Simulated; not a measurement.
## Electron–phonon scattering in CdPd in the L10 ordering

How good a conductor is CdPd in the L10 ordering when only phonons scatter, and how much computing does the answer need?

Program: an electronic-structure code. Level of theory: DFT PBEsol, scalar-relativistic, plane waves, PAW, in the first sound run; inputs show where later runs differ. Results are calculated unless marked as measured.

The structure was built from a prototype and need not be the compound's stable phase.

## (1) Starting point

Symmetry: P4/mmm, No. 123, tetragonal system. Conventional cell: a = 2.951 Å, b = 2.951 Å, c = 4.173 Å, α = 90.00°, β = 90.00°, γ = 90.00°. Nearest to Cd lie 4 Cd at 2.95 Å and 8 Pd at 2.95 Å. Pd has 4 Pd at 2.95 Å and 8 Cd at 2.95 Å nearest. Farther neighbours are not listed.

Structure file:

```cif
data_structure
_symmetry_space_group_name_H-M 'P 1'
_symmetry_Int_Tables_number 1
_cell_length_a 2.9506
_cell_length_b 2.9506
_cell_length_c 4.1728
_cell_angle_alpha 90.000
_cell_angle_beta 90.000
_cell_angle_gamma 90.000
_cell_volume 36.33
loop_
_atom_site_label
_atom_site_type_symbol
_atom_site_fract_x
_atom_site_fract_y
_atom_site_fract_z
_atom_site_occupancy
Cd1 Cd 0.00000 0.00000 0.00000 1
Pd2 Pd 0.50000 0.50000 0.50000 1
```

## (2) Rough relaxation

Large forces or a large pressure at the start call for a first relaxation with loose thresholds.

Input file input.yaml:

```yaml
crystal:
  lattice:
    - [2.95057, 0.0, 0.0]
    - [0.0, 2.95057, 0.0]
    - [0.0, 0.0, 4.17278]
  atoms:
    - { symbol: Cd, position: [0.0, 0.0, 0.0] }
    - { symbol: Pd, position: [0.5, 0.5, 0.5] }
kpoints:
  mp_grid: { grid: [6, 6, 6] }
hamiltonian:
  xc: pbesol
scf:
  occupations: { method: gaussian, width: 0.1 }
output:
  forces: true
  stress: true
  eigenvalues: true
relax:
  adjacent_minimum: "off"
  f_tol: 0.05
  max_steps: 80
  cell: { stress_tol: 0.5 }
```

Launch:

```
$ dft run input.yaml --threads 4 --pin off --max-ram 8192MiB --backend cpu --events-out ev --progress --plain --runs-dir out
```

Numbers of over 12 decimals in the logs are rounded to 6 here.

The program printed:

```text
The last accepted step is kept in <dir> (removed where the run ends without a failure and the disk answers)
Engine: dft, x86_64-unknown-linux-gnu
Pseudopotentials: kind: paw
Pseudopotential: Cd, paw, valence charge 20, recommended cutoff 420 eV (normal), Cd.paw
Pseudopotential: Pd, paw, valence charge 18, recommended cutoff 420 eV (normal), Pd.paw
Functional definition: PBEsol
  exchange = pbesol_x
  correlation = pbesol_c
Crystal: 2 atoms, lattice volume = 36.328 Å³
Basis set: ecut = 420 eV, 681 PW (Γ), exchange–correlation on 40×40×60 points (8 copies of the dense FFT grid, shifted against one another)
Bands: 23, of which v1, the nominal top of the filled ones, is band 19 counted from 1 (18 counted from 0)
Symmetry: 16 space group operations
Space group: P4/mmm (ITA 123), of the structure as read, at distance tolerance 3.3e-5 Å
k-points: 40 of 216
Non-local potential: Cd, projectors of the file, l = 0: 3, l = 1: 2, l = 2: 2, l = 3: 1
Non-local potential: Pd, projectors of the file, l = 0: 2, l = 1: 2, l = 2: 2, l = 3: 1
PAW form: soft (Blöchl's): semilocal exchange-correlation on the pseudo side does not see the compensation charge
PAW frozen core: Cd, regenerated for the run's functional, and the local potential with it (the file was generated under x = pbe(κ = 0.804, μ = 0.219515), c = pbe(β = 0.066725))
PAW frozen core: Pd, regenerated for the run's functional, and the local potential with it (the file was generated under x = pbe(κ = 0.804, μ = 0.219515), c = pbe(β = 0.066725))
PAW one-centre angular grid: Cd, 590 points (default); XC on 64 Gauss nodes
PAW one-centre angular grid: Pd, 590 points (default); XC on 64 Gauss nodes
Initial density: superposition of atomic densities (neutral atoms: chi_scale 0, normalization atom), corrected by the library's trained network
Initial wavefunctions: pseudopotential atomic-orbital guess
Functional: x = pbesol(κ = 0.804, μ = 0.123457), c = pbesol(β = 0.046)
SCF iter   1: F=—  HF=-15091.388394 eV  |F-HF|=—  |Δ(HF+E_count)|=         —  Δρ=1.27e-2  dr2=6.99e-2  ethr=1.77e-3  ⟨swp⟩=5.2  Hψ=3696  notcnv=0
preconditioner: auto → none  [insulator: Δε(μ)=0.264 eV  Ē_g=11.302 eV  σ=0.100 eV  W_gap=0.50  n_scr=14 (ndim 8)  ℏωp=28.9 eV  f_vac=0.000  D(μ)=0.75/eV (n_scr^D=2)  ε∞_Penn≈7.5]
SCF iter   2: F=—  HF=-15091.376431 eV  |F-HF|=—  |Δ(HF+E_count)|=   1.20e-2  Δρ=2.59e-3  dr2=3.44e-3  ethr=1.84e-4  ⟨swp⟩=2.0  Hψ=1457  notcnv=0
SCF iter   3: F=—  HF=-15091.375880 eV  |F-HF|=—  |Δ(HF+E_count)|=   5.51e-4  Δρ=8.14e-4  dr2=1.96e-4  ethr=9.05e-6  ⟨swp⟩=1.4  Hψ=954  notcnv=0
SCF iter   4: F=—  HF=-15091.375851 eV  |F-HF|=—  |Δ(HF+E_count)|=   2.94e-5  Δρ=1.85e-4  dr2=9.17e-6  ethr=5.16e-7  ⟨swp⟩=2.4  Hψ=1511  notcnv=0
SCF iter   5: F=—  HF=-15091.375852 eV  |F-HF|=—  |Δ(HF+E_count)|=   8.19e-7  Δρ=3.06e-5  dr2=1.17e-7  ethr=2.41e-8  ⟨swp⟩=2.4  Hψ=1526  notcnv=0
SCF iter   6: F=-15091.375852 eV  HF=-15091.375852 eV  |F-HF|=2.50e-9  |Δ(HF+E_count)|=   8.31e-8  Δρ=5.39e-6  dr2=2.98e-9  ethr=2.63e-10  ⟨swp⟩=5.4  Hψ=3389  notcnv=0
SCF 1 converged in 6 iterations: F = -15091.375852 eV  dr2 = 2.98e-9
  greatest PAW one-centre occupation: 1.000 electrons in one spin orbital (limit 2), on the Cd atom at site 0 (counted from 0), in its partial waves of l = 0
relax step   1: F+E_penalty+E_count = -15091.37585159 eV  Δ(F+E_penalty+E_count) = +0.000e0 eV  max|allowed force component| = 9.111e-29 eV/Å  Δτ_max = 0.0000 Å  P = -10.103 GPa  Ω = 36.328 Å³  (6 SCF iters, dr2 threshold 1.00e-7 eV, accepted)
Crystal: 2 atoms, lattice volume = 32.907 Å³
Basis set: ecut = 420 eV, 641 PW (Γ), exchange–correlation on 40×40×60 points (8 copies of the dense FFT grid, shifted against one another)
Initial density: handed on by an earlier stage of this run
Initial wavefunctions: those handed on with the density
iter 1 solved again at ethr=3.99e-4 eV; its pass at ethr=3.10e-3 eV (dr2=1.52e-1 eV) is discarded
SCF iter   1: F=—  HF=-15091.549229 eV  |F-HF|=—  |Δ(HF+E_count)|=         —  Δρ=1.65e-2  dr2=1.51e-1  ethr=3.99e-4  ⟨swp⟩=1.0  Hψ=4596  notcnv=0
preconditioner: auto → none  [insulator: Δε(μ)=0.214 eV  Ē_g=12.101 eV  σ=0.100 eV  W_gap=0.61  n_scr=14 (ndim 8)  ℏωp=30.4 eV  f_vac=0.000  D(μ)=0.76/eV (n_scr^D=2)  ε∞_Penn≈7.3]
SCF iter   2: F=—  HF=-15091.521245 eV  |F-HF|=—  |Δ(HF+E_count)|=   2.80e-2  Δρ=4.86e-3  dr2=1.21e-2  ethr=3.98e-4  ⟨swp⟩=2.0  Hψ=1186  notcnv=0
SCF iter   3: F=—  HF=-15091.518383 eV  |F-HF|=—  |Δ(HF+E_count)|=   2.86e-3  Δρ=1.04e-3  dr2=4.23e-4  ethr=3.18e-5  ⟨swp⟩=1.1  Hψ=1228  notcnv=0
SCF iter   4: F=—  HF=-15091.518313 eV  |F-HF|=—  |Δ(HF+E_count)|=   7.00e-5  Δρ=1.63e-4  dr2=3.82e-6  ethr=1.11e-6  ⟨swp⟩=1.9  Hψ=1108  notcnv=0
SCF iter   5: F=—  HF=-15091.518335 eV  |F-HF|=—  |Δ(HF+E_count)|=   2.13e-5  Δρ=5.17e-5  dr2=5.18e-7  ethr=1.01e-8  ⟨swp⟩=2.0  Hψ=1568  notcnv=0
SCF iter   6: F=-15091.518334 eV  HF=-15091.518334 eV  |F-HF|=2.58e-9  |Δ(HF+E_count)|=   5.44e-8  Δρ=1.30e-5  dr2=2.10e-8  ethr=5.26e-10  ⟨swp⟩=5.8  Hψ=3739  notcnv=0
SCF 2 converged in 6 iterations: F = -15091.518334 eV  dr2 = 2.10e-8
relax step   2: F+E_penalty+E_count = -15091.51833450 eV  Δ(F+E_penalty+E_count) = -1.425e-1 eV  max|allowed force component| = 1.223e-29 eV/Å  Δτ_max = 0.0000 Å  P = +0.342 GPa  Ω = 32.907 Å³  energy of the carried Pulay correction = +9.171e-4 eV  (6 SCF iters, dr2 threshold 2.00e-7 eV, accepted)
Crystal: 2 atoms, lattice volume = 32.685 Å³
Basis set: ecut = 420 eV, 633 PW (Γ), exchange–correlation on 40×40×60 points (8 copies of the dense FFT grid, shifted against one another)
iter 1 solved again at ethr=7.14e-6 eV; its pass at ethr=3.10e-3 eV (dr2=2.71e-3 eV) is discarded
SCF iter   1: F=—  HF=-15091.548894 eV  |F-HF|=—  |Δ(HF+E_count)|=         —  Δρ=3.04e-3  dr2=2.54e-3  ethr=7.14e-6  ⟨swp⟩=2.1  Hψ=5030  notcnv=0
preconditioner: auto → none  [insulator: Δε(μ)=0.288 eV  Ē_g=12.116 eV  σ=0.100 eV  W_gap=0.58  n_scr=14 (ndim 8)  ℏωp=30.5 eV  f_vac=0.000  D(μ)=0.72/eV (n_scr^D=2)  ε∞_Penn≈7.3]
SCF iter   2: F=—  HF=-15091.548412 eV  |F-HF|=—  |Δ(HF+E_count)|=   4.82e-4  Δρ=1.42e-3  dr2=3.21e-4  ethr=6.69e-6  ⟨swp⟩=1.2  Hψ=938  notcnv=0
SCF iter   3: F=—  HF=-15091.548366 eV  |F-HF|=—  |Δ(HF+E_count)|=   4.55e-5  Δρ=3.32e-4  dr2=1.87e-5  ethr=8.45e-7  ⟨swp⟩=2.4  Hψ=1381  notcnv=0
SCF iter   4: F=—  HF=-15091.548373 eV  |F-HF|=—  |Δ(HF+E_count)|=   6.87e-6  Δρ=6.97e-5  dr2=7.02e-7  ethr=4.93e-8  ⟨swp⟩=2.1  Hψ=1487  notcnv=0
iter 5 did not close the SCF: its close was put off for the readings that it lacked (scf_convergence_deferred on its scf_iter line)
SCF iter   5: F=-15091.548373 eV  HF=-15091.548373 eV  |F-HF|=1.44e-8  |Δ(HF+E_count)|=   9.89e-8  Δρ=1.01e-5  dr2=2.30e-8  ethr=1.85e-9  ⟨swp⟩=2.5  Hψ=1588  notcnv=0
SCF iter   6: F=-15091.548373 eV  HF=-15091.548373 eV  |F-HF|=7.82e-11  |Δ(HF+E_count)|=   1.50e-9  Δρ=1.96e-6  dr2=4.29e-10  ethr=6.06e-11  ⟨swp⟩=2.0  Hψ=2806  notcnv=0
SCF 3 converged in 6 iterations: F = -15091.548373 eV  dr2 = 4.29e-10
relax step   3: F+E_penalty+E_count = -15091.54837325 eV  Δ(F+E_penalty+E_count) = -3.004e-2 eV  max|allowed force component| = 4.930e-30 eV/Å  Δτ_max = 0.0000 Å  P = +1.360 GPa  Ω = 32.685 Å³  energy of the carried Pulay correction = +9.910e-4 eV  (6 SCF iters, dr2 threshold 2.00e-7 eV, accepted)
[...]
relax step   4: F+E_penalty+E_count = -15091.55758367 eV  Δ(F+E_penalty+E_count) = -9.210e-3 eV  max|allowed force component| = 1.775e-29 eV/Å  Δτ_max = 0.0000 Å  P = -0.213 GPa  Ω = 33.040 Å³  energy of the carried Pulay correction = +8.999e-4 eV  (6 SCF iters, dr2 threshold 2.00e-7 eV, accepted)
[...]
relax step   5: F+E_penalty+E_count = -15091.55789550 eV  Δ(F+E_penalty+E_count) = -3.118e-4 eV  max|allowed force component| = 1.775e-30 eV/Å  Δτ_max = 0.0000 Å  P = +0.052 GPa  Ω = 32.975 Å³  energy of the carried Pulay correction = +9.221e-4 eV  (5 SCF iters, dr2 threshold 2.00e-7 eV, accepted)
Basis set: ecut = 420 eV, 617 PW (Γ), exchange–correlation on 40×40×50 points (8 copies of the dense FFT grid, shifted against one another)
Initial wavefunctions: pseudopotential atomic-orbital guess (no wavefunctions were taken with the density)
iter 1 solved again at ethr=8.73e-9 eV; its pass at ethr=3.10e-3 eV (dr2=3.32e-6 eV) is discarded
SCF iter   1: F=—  HF=-15091.556921 eV  |F-HF|=—  |Δ(HF+E_count)|=         —  Δρ=2.85e-4  dr2=3.56e-6  ethr=8.73e-9  ⟨swp⟩=3.1  Hψ=6058  notcnv=0
preconditioner: auto → Kerker (q_TF=auto, 2.794 Å⁻¹)  [metal: Δε(μ)=0.018 eV  Ē_g=12.040 eV  σ=0.100 eV  W_gap=0.10  n_scr=14 (ndim 8)  ℏωp=30.3 eV  f_vac=0.000  D(μ)=0.54/eV (n_scr^D=2)]
SCF iter   2: F=—  HF=-15091.556913 eV  |F-HF|=—  |Δ(HF+E_count)|=   7.97e-6  Δρ=1.45e-4  dr2=9.68e-7  ethr=8.73e-9  ⟨swp⟩=2.5  Hψ=1676  notcnv=0
SCF iter   3: F=—  HF=-15091.556914 eV  |F-HF|=—  |Δ(HF+E_count)|=   1.36e-6  Δρ=2.79e-5  dr2=7.07e-8  ethr=2.55e-9  ⟨swp⟩=2.7  Hψ=1597  notcnv=0
SCF iter   4: F=—  HF=-15091.556915 eV  |F-HF|=—  |Δ(HF+E_count)|=   3.80e-8  Δρ=5.67e-6  dr2=4.43e-9  ethr=1.86e-10  ⟨swp⟩=2.0  Hψ=1477  notcnv=0
SCF iter   5: F=-15091.556915 eV  HF=-15091.556915 eV  |F-HF|=5.66e-10  |Δ(HF+E_count)|=  2.95e-10  Δρ=1.69e-6  dr2=1.05e-9  ethr=5.26e-12  ⟨swp⟩=4.0  Hψ=2836  notcnv=0
SCF 6 converged in 5 iterations: F = -15091.556915 eV  dr2 = 1.05e-9
relax step   6: F+E_penalty+E_count = -15091.55691452 eV  Δ(F+E_penalty+E_count) = +9.810e-4 eV  max|allowed force component| = 1.972e-30 eV/Å  Δτ_max = 0.0000 Å  P = +0.056 GPa  Ω = 32.975 Å³  stress off target by 4.16e-1 GPa  SCF on the basis re-selected at this cell (its energy is not comparable with the rows above)  (5 SCF iters)
basis re-selected at this cell: Δ(F+E_penalty+E_count) = +9.810e-4 eV, ΔP = +0.004 GPa vs the last step (what re-selecting the basis moved, of the pressure what is left beyond the Pulay correction that the steps carried, after the strain that the cell walked since its last selection, with what the two solves' SCF thresholds leave and, on support functions, any second-order correction that the steps lacked; it is no measure of the basis error at this ecutwfc). The dense FFT grid was sized anew with the basis: this SCF ran on 20×20×25 points, the steps before it on 20×20×30, so part of this shift can come from that change (see relax.cell in the input reference). [rest of the remark cut]
SCF converged after 5 iterations
Free energy (F): -15091.556915 eV
Harris-Foulkes:  -15091.556915 eV  (|F-HF|=5.66e-10)
Internal energy: -15091.554236 eV  (E = F + TS)
E sigma→0 (E₀):  -15091.555575 eV
Entropy (-TS):   -0.002678 eV (-1.339 meV/atom)
Fermi energy:    18.566844 eV
--- Per-component energies (eV) ---
  E_band       = -473.243643
  E_kinetic    = 1020.751189
  E_local      = -4389.666184  (includes V_loc(G=0)·N_el)
  E_nonlocal   = 255.232868
  E_hartree    = 1971.324772
  E_xc         = -344.557613
  E_vxc        = -434.121878  (∫ρ·V_xc dr)
  E_paw        = -7698.058739  (= ΣΔE_a)
  E_vpaw       = -868.089032  (= ΣTr[D̂ρ^β])
  E_aug_tail   = 0.000210  (compensation charges beyond the density's cutoff)
  E_ewald      = -5907.225223
  E_core_change = 0.644484  (= ΣΔE_core)
  E_smearing   = -0.002678  (= −TS)
  E_closure    = -0.000000  (closes the sum)
  Σ components = -15091.556915   (vs F -15091.556915, Δ=0.00e0)
--- Forces (eV/Å), atoms counted from 1 ---
  atom   1  Cd     0.00000000     0.00000000     0.00000000
  atom   2  Pd     0.00000000    -0.00000000     0.00000000
  max |Σ_I F_I| component: 3.94e-30 eV/Å
--- Stress (GPa, compression-positive) ---
       -0.123321       0.000000       0.000000
        0.000000      -0.123321      -0.000000
        0.000000      -0.000000       0.415990
  P = ⅓ Tr σ = 0.0564 GPa (0.564 kbar)
--- Band table (eV; the first three rows and the last of 40) ---
  k-point 0: bands = [... 15 lower, 15.2866, 16.7696, 16.7696, 17.0866, 21.1463, 26.9256, 26.9256, 27.3297]
  k-point 1: bands = [... 15 lower, 15.1714, 16.5944, 16.5944, 17.0628, 19.4841, 27.6044, 27.6044, 29.5461]
  k-point 2: bands = [... 15 lower, 14.6586, 16.2704, 16.2704, 17.0151, 17.3000, 29.4076, 29.4076, 32.5659]
  k-point 39: bands = [... 15 lower, 14.3743, 16.8003, 17.7257, 22.5166, 24.1064, 24.1064, 24.1386, 24.1386]
--- Relaxed structure (5 steps of the walk, 5 accepted, 1 SCFs on fresh bases) ---
  F+E_penalty+E_count = -15091.55691452 eV   max|allowed force component| = 1.972e-30 eV/Å   (the final SCF, on the basis selected at the relaxed cell)
  cell:  # Å, volume = 32.9748 Å³
    - [2.989543, 0, 0]
    - [0, 2.989543, 0]
    - [0, 0, 3.689547]
  atoms:
    - { symbol: Cd, position: [0, 0, 0] }
    - { symbol: Pd, position: [0.5, 0.5, 0.5] }
```

Elapsed: 2 s, on 4 threads of Intel Xeon 6975P-C (Granite Rapids), shared host; peak memory 0.4 GiB; 6.3 s of CPU time.

Step by step:

| step | energy less that of the first step (eV) | largest force component (eV/Å) | pressure (GPa) | volume (Å³) |
| --- | --- | --- | --- | --- |
| 1 | 0.0000 | 0.0000 | -10.10 | 36.33 |
| 2 | -0.1425 | 0.0000 | 0.34 | 32.91 |
| 3 | -0.1725 | 0.0000 | 1.36 | 32.69 |
| 4 | -0.1817 | 0.0000 | -0.21 | 33.04 |
| 5 | -0.1820 | 0.0000 | 0.05 | 32.97 |
| 6* | -0.1811 | 0.0000 | 0.06 | 32.97 |

Relaxation steps marked * repeat the geometry before them on a plane-wave basis chosen anew for their cell, so energy and pressure can jump there.

Forces are held to the 16 operations that the run works with; a distortion that breaks them can't arise in this run.

| conventional cell, symmetrised | before | after | change |
| --- | --- | --- | --- |
| a (Å) | 2.951 | 2.990 | +1.3 % |
| b (Å) | 2.951 | 2.990 | +1.3 % |
| c (Å) | 4.173 | 3.690 | -11.6 % |
| volume (Å³/atom) | 18.16 | 16.49 | -9.2 % |

The relaxed structure:

```
Cd Pd
1.0
     2.98954    0.00000    0.00000
     0.00000    2.98954    0.00000
     0.00000    0.00000    3.68955
Cd Pd
1 1
Direct
  0.00000 0.00000 0.00000
  0.50000 0.50000 0.50000
```

Numbers from this step:

```yaml
pressure: 0.05645 GPa
volume_per_atom: 16.49 Å³
metallic_on_mesh: yes
gap_on_the_k_mesh: 0 eV
```

The largest force is now zero by symmetry and the largest stress component 0.42 GPa.

## (3) Relaxing cell and atoms

Lattice constant and positions set the bands and the force constants, so the cell is relaxed first.

input.yaml, the sections that differ from step 2:

```yaml
crystal:
  lattice:
    - [2.9895426696, 0.0, 0.0]
    - [0.0, 2.9895426696, 0.0]
    - [0.0, 0.0, 3.6895467648]
  atoms:
    - { symbol: Cd, position: [0.0, 0.0, 0.0] }
    - { symbol: Pd, position: [0.5, 0.5, 0.5] }
kpoints:
  mp_grid: { grid: [10, 10, 8] }
relax:
  adjacent_minimum: "off"
  f_tol: 0.005
  max_steps: 80
  cell: { stress_tol: 0.05 }
# hamiltonian, scf, output: as in step 2
```

The program printed:

```text
[the first part of the log is left out]
  E_xc         = -344.569837
  E_vxc        = -434.139027  (∫ρ·V_xc dr)
  E_paw        = -7698.076478  (= ΣΔE_a)
  E_vpaw       = -868.103170  (= ΣTr[D̂ρ^β])
  E_aug_tail   = 0.000227  (compensation charges beyond the density's cutoff)
  E_ewald      = -5909.236384
  E_core_change = 0.644484  (= ΣΔE_core)
  E_smearing   = -0.001462  (= −TS)
  E_closure    = 0.000000  (closes the sum)
  Σ components = -15091.578550   (vs F -15091.578550, Δ=0.00e0)
[...]
--- Stress (GPa, compression-positive) ---
        0.022957      -0.000000      -0.000000
       -0.000000       0.022957      -0.000000
       -0.000000      -0.000000       0.040671
  P = ⅓ Tr σ = 0.0289 GPa (0.289 kbar)
--- Band table (eV; the first three rows and the last of 105) ---
[...]
--- Relaxed structure (4 steps of the walk, 4 accepted, 1 SCFs on fresh bases) ---
[...]
cell:  # Å, volume = 32.9417 Å³
    - [3.002034, 0, 0.0]
    - [0, 3.002034, 0.0]
    - [0.0, 0.0, 3.655229]
  atoms:
    - { symbol: Cd, position: [0, 0, 0.0] }
    - { symbol: Pd, position: [0.500000, 0.500000, 0.5] }
```

Elapsed: 3 s, on 4 threads; peak memory 0.45 GiB; 10 s of CPU time.

Relaxation path:

| step | energy less that of the first step (eV) | largest force component (eV/Å) | pressure (GPa) | volume (Å³) |
| --- | --- | --- | --- | --- |
| 1 | 0.0000 | 0.0000 | -0.12 | 32.97 |
| 2 | -0.0006 | 0.0000 | 0.06 | 32.93 |
| 3 | -0.0006 | 0.0000 | -0.14 | 32.98 |
| 4 | -0.0006 | 0.0000 | 0.03 | 32.94 |
| 5 | -0.0006 | 0.0000 | 0.03 | 32.94 |

The log counts 1 steps on a newly chosen plane-wave basis, not all of them marked here; energy and pressure can jump at such steps.

| conventional cell, symmetrised | before | after | change |
| --- | --- | --- | --- |
| a (Å) | 2.990 | 3.002 | +0.4 % |
| b (Å) | 2.990 | 3.002 | +0.4 % |
| c (Å) | 3.690 | 3.655 | -0.9 % |
| volume (Å³/atom) | 16.49 | 16.47 | -0.1 % |

The relaxed structure:

```xyz
2
Lattice="3.0020 0.0000 0.0000 0.0000 3.0020 0.0000 0.0000 0.0000 3.6552" Properties=species:S:1:pos:R:3 pbc="T T T"
Cd    0.0000    0.0000    0.0000
Pd    1.5010    1.5010    1.8276
```

This step gave:

```
pressure        : 0.02886 GPa
volume per atom : 16.47 Å³
```

The largest force is now zero by symmetry and the largest stress component 0.041 GPa.

## (4) Relaxing tightly for phonons

No force is left; the cell is relaxed once more with another smearing and tight thresholds.

input.yaml, the sections that differ from step 3:

```yaml
crystal:
  lattice:
    - [3.0020343314, 0.0, 0.0]
    - [0.0, 3.0020343314, 0.0]
    - [0.0, 0.0, 3.6552288241]
  atoms:
    - { symbol: Cd, position: [0.0, 0.0, 0.0] }
    - { symbol: Pd, position: [0.5, 0.5, 0.5] }
scf:
  occupations: { method: methfessel_paxton, width: 0.2 }
relax:
  adjacent_minimum: "off"
  f_tol: 0.001
  max_steps: 60
  cell: { stress_tol: 0.01 }
# kpoints, hamiltonian, output: as in step 3
```

The program printed:

```text
[the first part of the log is left out]
  E_xc         = -344.567605
  E_vxc        = -434.136076  (∫ρ·V_xc dr)
  E_paw        = -7698.074334  (= ΣΔE_a)
  E_vpaw       = -868.099556  (= ΣTr[D̂ρ^β])
  E_aug_tail   = 0.000227  (compensation charges beyond the density's cutoff)
  E_ewald      = -5909.103207
  E_core_change = 0.644484  (= ΣΔE_core)
  E_smearing   = 0.002131  (= −TS)
  E_closure    = 0.000000  (closes the sum)
  Σ components = -15091.577500   (vs F -15091.577500, Δ=0.00e0)
[...]
--- Stress (GPa, compression-positive) ---
       -0.000879       0.000000       0.000000
        0.000000      -0.000879       0.000000
        0.000000       0.000000      -0.001303
  P = ⅓ Tr σ = -0.0010 GPa (-0.010 kbar)
--- Band table (eV; the first three rows and the last of 105) ---
[...]
--- Relaxed structure (4 steps of the walk, 4 accepted, 1 SCFs on fresh bases) ---
[...]
cell:  # Å, volume = 32.9439 Å³
    - [3.001314, 0, 0.0]
    - [0, 3.001314, 0.0]
    - [0.0, 0.0, 3.657227]
  atoms:
    - { symbol: Cd, position: [0, 0, 0.0] }
    - { symbol: Pd, position: [0.5, 0.5, 0.5] }
```

Elapsed: 3 s, on 4 threads; peak memory 0.46 GiB; 10 s of CPU time.

Little changed from the start: no atom moved by 0.005 Å and no cell edge by 0.1 %.

Numbers from this step:

```yaml
pressure: -0.001021 GPa
```

The largest force is now zero by symmetry and the largest stress component 0.0013 GPa, small enough for phonons.

(Part 1 of 3 ends here.)

[Logs are printed without paths, hosts, clocks, repeated set-up lines and the standing remarks that a program may print on its own settings, such as how far it seeks lower states.]

[Hosts, paths, dates, database ids (printed as entryN), source tags and the programs' standing remarks are cut or masked in the printed files.]
